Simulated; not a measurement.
# CN on Na(100): change of the work function, part 2 of 6

How does CN on the hollow site change the work function of Na(100) as the layer fills?

Plane-wave DFT, PBEsol, built-in PAW (the session's first sound run).

So far, work function, upper face (eV): step 2 (the clean slab) 2.60.

In doubt: Bader basins on short bonds can need a finer grid, which would bear on Bader charges.

## (3) The covered slab, k-mesh 3×3×1, coverage 0.111 ML

System of this step: CN/Na(100). The cell holds 47 atoms: 45 Na, 1 C and 1 N. Its edges and angles: a = 12.690 Å, b = 12.690 Å, c = 27.762 Å, α = 90.0°, β = 90.0°, γ = 90.0°. Vacuum lies along c.

The clean slab as it ended is repeated in the plane and the adsorbate is set on one face; the cell's size fixes the coverage, and the k-mesh shrinks with it to keep the sampling density about even. Adsorbate and upper layers relax, since the dipole depends on the height.

File input.yaml:

```yaml
crystal:
  lattice:
    - [12.69, 0.0, 0.0]
    - [0.0, 12.69, 0.0]
    - [0.0, 0.0, 27.7619625032]
  atoms:
    - { symbol: Na, position: [0.0, 0.0, 0.3241845745] }
    - { symbol: Na, position: [0.1666666667, 0.1666666667, 0.4003679495] }
    - { symbol: Na, position: [0.0, 0.0, 0.4712343332] }
    - { symbol: Na, position: [0.1666666667, 0.1666666667, 0.5424654074] }
    - { symbol: Na, position: [0.0, 0.0, 0.6153009717] }
    - { symbol: Na, position: [0.0, 0.3333333333, 0.3241845745] }
    - { symbol: Na, position: [0.1666666667, 0.5, 0.4003679495] }
    - { symbol: Na, position: [0.0, 0.3333333333, 0.4712343332] }
    - { symbol: Na, position: [0.1666666667, 0.5, 0.5424654074] }
    - { symbol: Na, position: [0.0, 0.3333333333, 0.6153009717] }
    - { symbol: Na, position: [0.0, 0.6666666667, 0.3241845745] }
    - { symbol: Na, position: [0.1666666667, 0.8333333333, 0.4003679495] }
    - { symbol: Na, position: [0.0, 0.6666666667, 0.4712343332] }
    - { symbol: Na, position: [0.1666666667, 0.8333333333, 0.5424654074] }
    - { symbol: Na, position: [0.0, 0.6666666667, 0.6153009717] }
    - { symbol: Na, position: [0.3333333333, 0.0, 0.3241845745] }
    - { symbol: Na, position: [0.5, 0.1666666667, 0.4003679495] }
    - { symbol: Na, position: [0.3333333333, 0.0, 0.4712343332] }
    - { symbol: Na, position: [0.5, 0.1666666667, 0.5424654074] }
    - { symbol: Na, position: [0.3333333333, 0.0, 0.6153009717] }
    - { symbol: Na, position: [0.3333333333, 0.3333333333, 0.3241845745] }
    - { symbol: Na, position: [0.5, 0.5, 0.4003679495] }
    - { symbol: Na, position: [0.3333333333, 0.3333333333, 0.4712343332] }
    - { symbol: Na, position: [0.5, 0.5, 0.5424654074] }
    - { symbol: Na, position: [0.3333333333, 0.3333333333, 0.6153009717] }
    - { symbol: Na, position: [0.3333333333, 0.6666666667, 0.3241845745] }
    - { symbol: Na, position: [0.5, 0.8333333333, 0.4003679495] }
    - { symbol: Na, position: [0.3333333333, 0.6666666667, 0.4712343332] }
    - { symbol: Na, position: [0.5, 0.8333333333, 0.5424654074] }
    - { symbol: Na, position: [0.3333333333, 0.6666666667, 0.6153009717] }
    - { symbol: Na, position: [0.6666666667, 0.0, 0.3241845745] }
    - { symbol: Na, position: [0.8333333333, 0.1666666667, 0.4003679495] }
    - { symbol: Na, position: [0.6666666667, 0.0, 0.4712343332] }
    - { symbol: Na, position: [0.8333333333, 0.1666666667, 0.5424654074] }
    - { symbol: Na, position: [0.6666666667, 0.0, 0.6153009717] }
    - { symbol: Na, position: [0.6666666667, 0.3333333333, 0.3241845745] }
    - { symbol: Na, position: [0.8333333333, 0.5, 0.4003679495] }
    - { symbol: Na, position: [0.6666666667, 0.3333333333, 0.4712343332] }
    - { symbol: Na, position: [0.8333333333, 0.5, 0.5424654074] }
    - { symbol: Na, position: [0.6666666667, 0.3333333333, 0.6153009717] }
    - { symbol: Na, position: [0.6666666667, 0.6666666667, 0.3241845745] }
    - { symbol: Na, position: [0.8333333333, 0.8333333333, 0.4003679495] }
    - { symbol: Na, position: [0.6666666667, 0.6666666667, 0.4712343332] }
    - { symbol: Na, position: [0.8333333333, 0.8333333333, 0.5424654074] }
    - { symbol: Na, position: [0.6666666667, 0.6666666667, 0.6153009717] }
    - { symbol: C, position: [0.1666666667, 0.1666666667, 0.6333112258] }
    - { symbol: "N", position: [0.1666666667, 0.1666666667, 0.6758154255] }
kpoints:
  mp_grid: { grid: [3, 3, 1] }
hamiltonian:
  xc: pbesol
scf:
  occupations: { method: fermi_dirac, width: 0.1 }
  convergence: { dr2_threshold: 1.0e-08 }
efield:
  axis: 3
  dipole_correction: true
  ramp_position: 0.97
  ramp_width: 0.06
relax:
  f_tol: 0.02
  max_steps: 60
  constraints:
    - { sites: [0, 1, 5, 6, 10, 11, 15, 16, 20, 21, 25, 26, 30, 31, 35, 36, 40, 41] }
output:
  bader: true
  write_potential: true
  write_density: true
  volumetric_format: npy
```

Launch:

```sh
$ dft run input.yaml --threads 4 --pin off --max-ram 12288MiB --backend cpu --events-out ev --progress --plain --runs-dir out
```

Numbers of over 12 decimals in the logs are rounded to 6 here.

What it wrote:

```text
[...]
Crystal: 47 atoms, lattice volume = 4470.678 Å³
Basis set: ecut = 420 eV, 87329 PW (Γ), exchange–correlation on 180×180×384 points (8 copies of the dense FFT grid, shifted against one another)
Bands: 254, of which v1, the nominal top of the filled ones, is band 207 counted from 1 (206 counted from 0)
Symmetry: 8 space group operations
[...]
k-points: 3 of 9
[...]
SCF iter   1: F=—  HF=-67034.680360 eV  |F-HF|=—  |Δ(HF+E_count)|=         —  Δρ=1.74e-3  dr2=1.19e0  ethr=1.77e-3  p=-0.256 e·Å  D=-1.04e-2 V/Å  ΔV_dip=0.29 eV  dr2_dipole=3.75e-4  V_vac-E_F(+/−)=2.97/2.68 eV  ⟨swp⟩=17.0  Hψ=4908  notcnv=0
[...]
SCF iter   9: F=-67034.509533 eV  HF=-67034.509533 eV  |F-HF|=2.43e-9  |Δ(HF+E_count)|=   4.24e-8  Δρ=1.79e-7  dr2=4.20e-9  ethr=2.42e-12  p=-0.191 e·Å  D=-7.72e-3 V/Å  ΔV_dip=0.21 eV  dr2_dipole=6.73e-11  V_vac-E_F(+/−)=2.84/2.62 eV  ⟨swp⟩=9.7  Hψ=4119  notcnv=0
SCF 1 converged in 9 iterations: F = -67034.509533 eV  dr2 = 4.20e-9
[...]
relax step   1: F+E_penalty+E_count = -67034.50953311 eV  Δ(F+E_penalty+E_count) = +0.000e0 eV  max|allowed force component| = 2.156e-1 eV/Å  Δτ_max = 0.0000 Å  (9 SCF iters, accepted)
[...]
SCF iter   7: F=-67034.539443 eV  HF=-67034.539443 eV  |F-HF|=6.49e-9  |Δ(HF+E_count)|=   4.22e-8  Δρ=2.95e-7  dr2=6.83e-9  ethr=2.42e-12  p=-0.167 e·Å  D=-6.74e-3 V/Å  ΔV_dip=0.19 eV  dr2_dipole=1.28e-9  V_vac-E_F(+/−)=2.81/2.62 eV  ⟨swp⟩=9.3  Hψ=4191  notcnv=0
SCF 2 converged in 7 iterations: F = -67034.539443 eV  dr2 = 6.83e-9
relax step   2: F+E_penalty+E_count = -67034.53944294 eV  Δ(F+E_penalty+E_count) = -2.991e-2 eV  max|allowed force component| = 7.427e-2 eV/Å  Δτ_max = 0.0467 Å  (7 SCF iters, accepted)
SCF iter   1: F=—  HF=-67034.618255 eV  |F-HF|=—  |Δ(HF+E_count)|=         —  Δρ=2.32e-3  dr2=2.75e-1  ethr=1.08e-3  p=-0.166 e·Å  D=-6.74e-3 V/Å  ΔV_dip=0.19 eV  dr2_dipole=7.43e-2  V_vac-E_F(+/−)=2.80/2.62 eV  ⟨swp⟩=11.0  Hψ=2528  notcnv=0
[...]
SCF iter   9: F=-67034.594912 eV  HF=-67034.594912 eV  |F-HF|=5.30e-9  |Δ(HF+E_count)|=   1.24e-8  Δρ=2.41e-7  dr2=6.81e-9  ethr=2.42e-12  p=-0.094 e·Å  D=-3.79e-3 V/Å  ΔV_dip=0.11 eV  dr2_dipole=1.62e-9  V_vac-E_F(+/−)=2.73/2.62 eV  ⟨swp⟩=9.0  Hψ=4045  notcnv=0
SCF 3 converged in 9 iterations: F = -67034.594912 eV  dr2 = 6.81e-9
relax step   3: F+E_penalty+E_count = -67034.59491170 eV  Δ(F+E_penalty+E_count) = -5.547e-2 eV  max|allowed force component| = 1.348e-1 eV/Å  Δτ_max = 0.1931 Å  (9 SCF iters, accepted)
[...]
relax step   4: F+E_penalty+E_count = -67034.59777483 eV  Δ(F+E_penalty+E_count) = -2.863e-3 eV  max|allowed force component| = 7.415e-2 eV/Å  Δτ_max = 0.0417 Å  (8 SCF iters, accepted)
SCF iter   1: F=—  HF=-67034.600022 eV  |F-HF|=—  |Δ(HF+E_count)|=         —  Δρ=1.37e-4  dr2=9.45e-4  ethr=3.34e-5  p=-0.091 e·Å  D=-3.69e-3 V/Å  ΔV_dip=0.10 eV  dr2_dipole=3.26e-6  V_vac-E_F(+/−)=2.72/2.62 eV  ⟨swp⟩=9.3  Hψ=2174  notcnv=0
[...]
SCF iter   7: F=-67034.599587 eV  HF=-67034.599587 eV  |F-HF|=2.28e-9  |Δ(HF+E_count)|=   9.24e-9  Δρ=1.43e-7  dr2=4.45e-9  ethr=2.42e-12  p=-0.089 e·Å  D=-3.60e-3 V/Å  ΔV_dip=0.10 eV  dr2_dipole=1.27e-9  V_vac-E_F(+/−)=2.72/2.62 eV  ⟨swp⟩=6.3  Hψ=4170  notcnv=0
SCF 5 converged in 7 iterations: F = -67034.599587 eV  dr2 = 4.45e-9
relax step   5: F+E_penalty+E_count = -67034.59958700 eV  Δ(F+E_penalty+E_count) = -1.812e-3 eV  max|allowed force component| = 4.934e-3 eV/Å  Δτ_max = 0.0292 Å  (7 SCF iters, accepted)
NSCF: frozen V_eff on 3 k-points
[...]
SCF converged after 7 iterations
Free energy (F): -67034.599587 eV
[...]
Internal energy: -67033.934732 eV  (E = F + TS)
E sigma→0 (E₀):  -67034.267159 eV
Entropy (-TS):   -0.664855 eV (-14.146 meV/atom)
Fermi energy:    -0.933473 eV
Dipole field:    D = -0.003593 V/Å  (p = -0.088783 e·Å, saw-weighted, corrected)
Work function:   Φ+ = 2.7217 eV   Φ− = 2.6220 eV
[...]
--- Forces (eV/Å), atoms counted from 1 ---
  atom   1  Na    -0.00205263    -0.00205263     0.02681179
  atom   2  Na     0.00000000     0.00000000    -0.03265203
  atom   3  Na    -0.00059852    -0.00059852    -0.00103996
  atom   4  Na    -0.00000000     0.00000000    -0.00091329
  atom   5  Na    -0.00043408    -0.00043408     0.00004031
  atom   6  Na    -0.00205263     0.00205263     0.02681179
  atom   7  Na     0.00000000     0.01439550    -0.02600878
  atom   8  Na    -0.00059852     0.00059852    -0.00103996
  atom   9  Na     0.00000000     0.00007252     0.00129451
  atom  10  Na    -0.00043408     0.00043408     0.00004031
  atom  11  Na     0.00127001     0.00000000     0.01990913
  atom  12  Na     0.00000000    -0.01439550    -0.02600878
  atom  13  Na     0.00056932     0.00000000     0.00090369
  atom  14  Na     0.00000000    -0.00007252     0.00129451
  atom  15  Na    -0.00101303     0.00000000    -0.00080039
  atom  16  Na     0.00205263    -0.00205263     0.02681179
  atom  17  Na     0.01439550     0.00000000    -0.02600878
  atom  18  Na     0.00059852    -0.00059852    -0.00103996
  atom  19  Na     0.00007252     0.00000000     0.00129451
  atom  20  Na     0.00043408    -0.00043408     0.00004031
  atom  21  Na     0.00205263     0.00205263     0.02681179
  atom  22  Na     0.00930411     0.00930411    -0.02341875
  atom  23  Na     0.00059852     0.00059852    -0.00103996
  atom  24  Na     0.00004380     0.00004380    -0.00058179
  atom  25  Na     0.00043408     0.00043408     0.00004031
  atom  26  Na    -0.00127001     0.00000000     0.01990913
  atom  27  Na     0.00930411    -0.00930411    -0.02341875
  atom  28  Na    -0.00056932     0.00000000     0.00090369
  atom  29  Na     0.00004380    -0.00004380    -0.00058179
  atom  30  Na     0.00101303     0.00000000    -0.00080039
  atom  31  Na     0.00000000     0.00127001     0.01990913
  atom  32  Na    -0.01439550     0.00000000    -0.02600878
  atom  33  Na     0.00000000     0.00056932     0.00090369
  atom  34  Na    -0.00007252     0.00000000     0.00129451
  atom  35  Na     0.00000000    -0.00101303    -0.00080039
  atom  36  Na     0.00000000    -0.00127001     0.01990913
  atom  37  Na    -0.00930411     0.00930411    -0.02341875
  atom  38  Na     0.00000000    -0.00056932     0.00090369
  atom  39  Na    -0.00004380     0.00004380    -0.00058179
  atom  40  Na     0.00000000     0.00101303    -0.00080039
  atom  41  Na    -0.00000000     0.00000000     0.03845938
  atom  42  Na    -0.00930411    -0.00930411    -0.02341875
  atom  43  Na    -0.00000000     0.00000000     0.00011206
  atom  44  Na    -0.00004380    -0.00004380    -0.00058179
  atom  45  Na     0.00000000     0.00000000     0.00390591
  atom  46  C     -0.00000000     0.00000000    -0.00233031
  atom  47  N      0.00000000     0.00000000     0.00493384
  max |Σ_I F_I| component: 4.54e-5 eV/Å
--- Band table (eV) ---
  k-point 0: bands = [... 203 lower, -1.2958, -1.2087, -1.1651, -1.1651, -0.9238, -0.7846, -0.3037, -0.3037, ... 43 higher]
  k-point 1: bands = [... 203 lower, -1.3414, -1.0659, -1.0086, -0.7684, -0.7644, -0.7200, -0.6611, -0.6601, ... 43 higher]
  k-point 2: bands = [... 203 lower, -1.2909, -1.2217, -1.1619, -1.0611, -0.9889, -0.9320, -0.6974, -0.6332, ... 43 higher]
--- Relaxed structure (5 steps of the walk, 5 accepted, 0 SCFs on fresh bases) ---
  F+E_penalty+E_count = -67034.59958700 eV   max|allowed force component| = 4.934e-3 eV/Å
  atoms:
    - { symbol: Na, position: [1.6666660959142907e-11, 1.6666660959142907e-11, 0.3241845745] }
    - { symbol: Na, position: [0.166667, 0.166667, 0.400368] }
    - { symbol: Na, position: [-0.00103937, -0.00103937, 0.471520] }
    - { symbol: Na, position: [0.166667, 0.166667, 0.537679] }
    - { symbol: Na, position: [0.011599, 0.011599, 0.619045] }
    - { symbol: Na, position: [1.6666660959142907e-11, 0.333333, 0.3241845745] }
    - { symbol: Na, position: [0.166667, 0.500000, 0.400368] }
    - { symbol: Na, position: [-0.00103937, 0.334373, 0.471520] }
    - { symbol: Na, position: [0.166667, 0.500784, 0.542358] }
    - { symbol: Na, position: [0.011599, 0.321734, 0.619045] }
    - { symbol: Na, position: [1.6666660959142907e-11, 0.666667, 0.3241845745] }
    - { symbol: Na, position: [0.166667, 0.833333, 0.400368] }
    - { symbol: Na, position: [-0.00313098, 0.666667, 0.471766] }
    - { symbol: Na, position: [0.166667, 0.832549, 0.542358] }
    - { symbol: Na, position: [0.00394491, 0.666667, 0.617813] }
    - { symbol: Na, position: [0.333333, 1.6666660959142907e-11, 0.3241845745] }
    - { symbol: Na, position: [0.500000, 0.166667, 0.400368] }
    - { symbol: Na, position: [0.334373, -0.00103937, 0.471520] }
    - { symbol: Na, position: [0.500784, 0.166667, 0.542358] }
    - { symbol: Na, position: [0.321734, 0.011599, 0.619045] }
    - { symbol: Na, position: [0.333333, 0.333333, 0.3241845745] }
    - { symbol: Na, position: [0.500000, 0.500000, 0.400368] }
    - { symbol: Na, position: [0.334373, 0.334373, 0.471520] }
    - { symbol: Na, position: [0.494384, 0.494384, 0.546577] }
    - { symbol: Na, position: [0.321734, 0.321734, 0.619045] }
    - { symbol: Na, position: [0.333333, 0.666667, 0.3241845745] }
    - { symbol: Na, position: [0.500000, 0.833333, 0.400368] }
    - { symbol: Na, position: [0.336464, 0.666667, 0.471766] }
    - { symbol: Na, position: [0.494384, 0.838950, 0.546577] }
    - { symbol: Na, position: [0.329388, 0.666667, 0.617813] }
    - { symbol: Na, position: [0.666667, 1.6666660959142907e-11, 0.3241845745] }
    - { symbol: Na, position: [0.833333, 0.166667, 0.400368] }
    - { symbol: Na, position: [0.666667, -0.00313098, 0.471766] }
    - { symbol: Na, position: [0.832549, 0.166667, 0.542358] }
    - { symbol: Na, position: [0.666667, 0.00394491, 0.617813] }
    - { symbol: Na, position: [0.666667, 0.333333, 0.3241845745] }
    - { symbol: Na, position: [0.833333, 0.500000, 0.400368] }
    - { symbol: Na, position: [0.666667, 0.336464, 0.471766] }
    - { symbol: Na, position: [0.838950, 0.494384, 0.546577] }
    - { symbol: Na, position: [0.666667, 0.329388, 0.617813] }
    - { symbol: Na, position: [0.666667, 0.666667, 0.3241845745] }
    - { symbol: Na, position: [0.833333, 0.833333, 0.400368] }
    - { symbol: Na, position: [0.666667, 0.666667, 0.475461] }
    - { symbol: Na, position: [0.838950, 0.838950, 0.546577] }
    - { symbol: Na, position: [0.666667, 0.666667, 0.615704] }
    - { symbol: C, position: [0.166667, 0.166667, 0.628834] }
    - { symbol: N, position: [0.166667, 0.166667, 0.671354] }
--- Bader charges: 47 sites ---
  site symbol  charge [e]  shift [e]
     0     Na     -0.1370     0.0000
     1     Na      0.2535     0.0000
     2     Na      0.0774     0.0000
     3     Na      0.1695     0.0001
     4     Na      0.1298     0.0000
     5     Na     -0.1370     0.0000
     6     Na      0.0744     0.0000
     7     Na      0.0774     0.0000
     8     Na      0.0918     0.0000
     9     Na      0.1298     0.0000
    10     Na     -0.1804     0.0000
    11     Na      0.0744     0.0000
    12     Na      0.0084     0.0000
    13     Na      0.0918     0.0000
    14     Na     -0.1334     0.0000
    15     Na     -0.1370     0.0000
    16     Na      0.0744     0.0000
    17     Na      0.0774     0.0000
    18     Na      0.0918     0.0000
    19     Na      0.1298     0.0000
    20     Na     -0.1370     0.0000
    21     Na      0.0099     0.0000
    22     Na      0.0774     0.0000
    23     Na      0.2634     0.0000
    24     Na      0.1299     0.0000
    25     Na     -0.1805     0.0000
    26     Na      0.0099     0.0000
    27     Na      0.0084     0.0000
    28     Na      0.2634     0.0000
    29     Na     -0.1334     0.0000
    30     Na     -0.1805     0.0000
    31     Na      0.0744     0.0000
    32     Na      0.0084     0.0000
    33     Na      0.0918     0.0000
    34     Na     -0.1334     0.0000
    35     Na     -0.1805     0.0000
    36     Na      0.0099     0.0000
    37     Na      0.0084     0.0000
    38     Na      0.2634     0.0000
    39     Na     -0.1334     0.0000
    40     Na     -0.1110     0.0000
    41     Na      0.0099     0.0000
    42     Na      0.2148     0.0000
    43     Na      0.2634     0.0000
    44     Na     -0.2288     0.0000
    45      C      0.2899     0.0079
    46      N     -1.4050     0.0080
  estimated error of the sums over rays = 5.3e-4 e
```

Run time: 11 min. Hardware: 4 threads of Arm Neoverse V1, shared host; peak memory 10 GiB.

Step by step:

| step | energy less that of the first step (eV) | largest force component (eV/Å) |
| --- | --- | --- |
| 1 | 0.0000 | 0.2156 |
| 2 | -0.0299 | 0.0743 |
| 3 | -0.0854 | 0.1348 |
| 4 | -0.0882 | 0.0742 |
| 5 | -0.0901 | 0.0049 |

Forces are held to the 8 operations that the run works with; a distortion that breaks them can't arise in this run.

The atoms that moved most (Å):

| atom | dx | dy | dz | length |
| --- | --- | --- | --- | --- |
| Na25 | -0.147 | -0.147 | 0.104 | 0.233 |
| Na10 | 0.147 | -0.147 | 0.104 | 0.233 |
| Na20 | -0.147 | 0.147 | 0.104 | 0.233 |
| Na5 | 0.147 | 0.147 | 0.104 | 0.233 |
| Na44 | 0.071 | 0.071 | 0.114 | 0.152 |
| Na29 | -0.071 | 0.071 | 0.114 | 0.152 |
| Na39 | 0.071 | -0.071 | 0.114 | 0.152 |
| Na24 | -0.071 | -0.071 | 0.114 | 0.152 |

Numbers from this step:

* energy at zero smearing: -67034.2672 eV
* work function, upper face: 2.722 eV
* work function, lower face: 2.622 eV
* dipole along the normal: -0.08878 e·Å
* step between the vacuum levels: 0.09976 eV

Running mean over 2.115 Å of the planar mean; the ramp of the sawtooth is left out. The electron's electrostatic potential energy less the Fermi level by z:

| z (Å) | electron's electrostatic potential energy less the Fermi level (eV) |
| --- | --- |
| 4 | 2.62 |
| 5 | 2.61 |
| 6 | 2.54 |
| 7 | 2.20 |
| 8 | 0.427 |
| 9 | -0.900 |
| 10 | -0.903 |
| 11 | -0.896 |
| 12 | -1.19 |
| 13 | -0.949 |
| 14 | -1.18 |
| 15 | -0.926 |
| 16 | -1.06 |
| 17 | -1.22 |
| 18 | -0.418 |
| 19 | 1.89 |
| 20 | 2.57 |
| 21 | 2.71 |
| 22 | 2.72 |
| 23 | 2.72 |
| 24 | 2.72 |

The relaxation took 5 steps and lowered the energy by 0.090 eV; the largest force on the free atoms ends at 0.0049 eV/Å.

The covered face has 2.72 eV, +0.12 eV against the clean one; the bare back face has moved by +0.02 eV, a measure of how thin the slab is.

(Part 2 of 6 ends here.)

[Logs are printed without paths, hosts, clocks, repeated set-up lines and the standing remarks that a program may print on its own settings, such as how far it seeks lower states.]

[Hosts, paths, dates, database ids (printed as entryN), source tags and the programs' standing remarks are cut or masked in the printed files.]

[Maps of the electrostatic potential energy from the program leave out the sawtooth potential of an applied field or a dipole correction, so their vacuum need not be flat; planar profiles and work functions include it.]
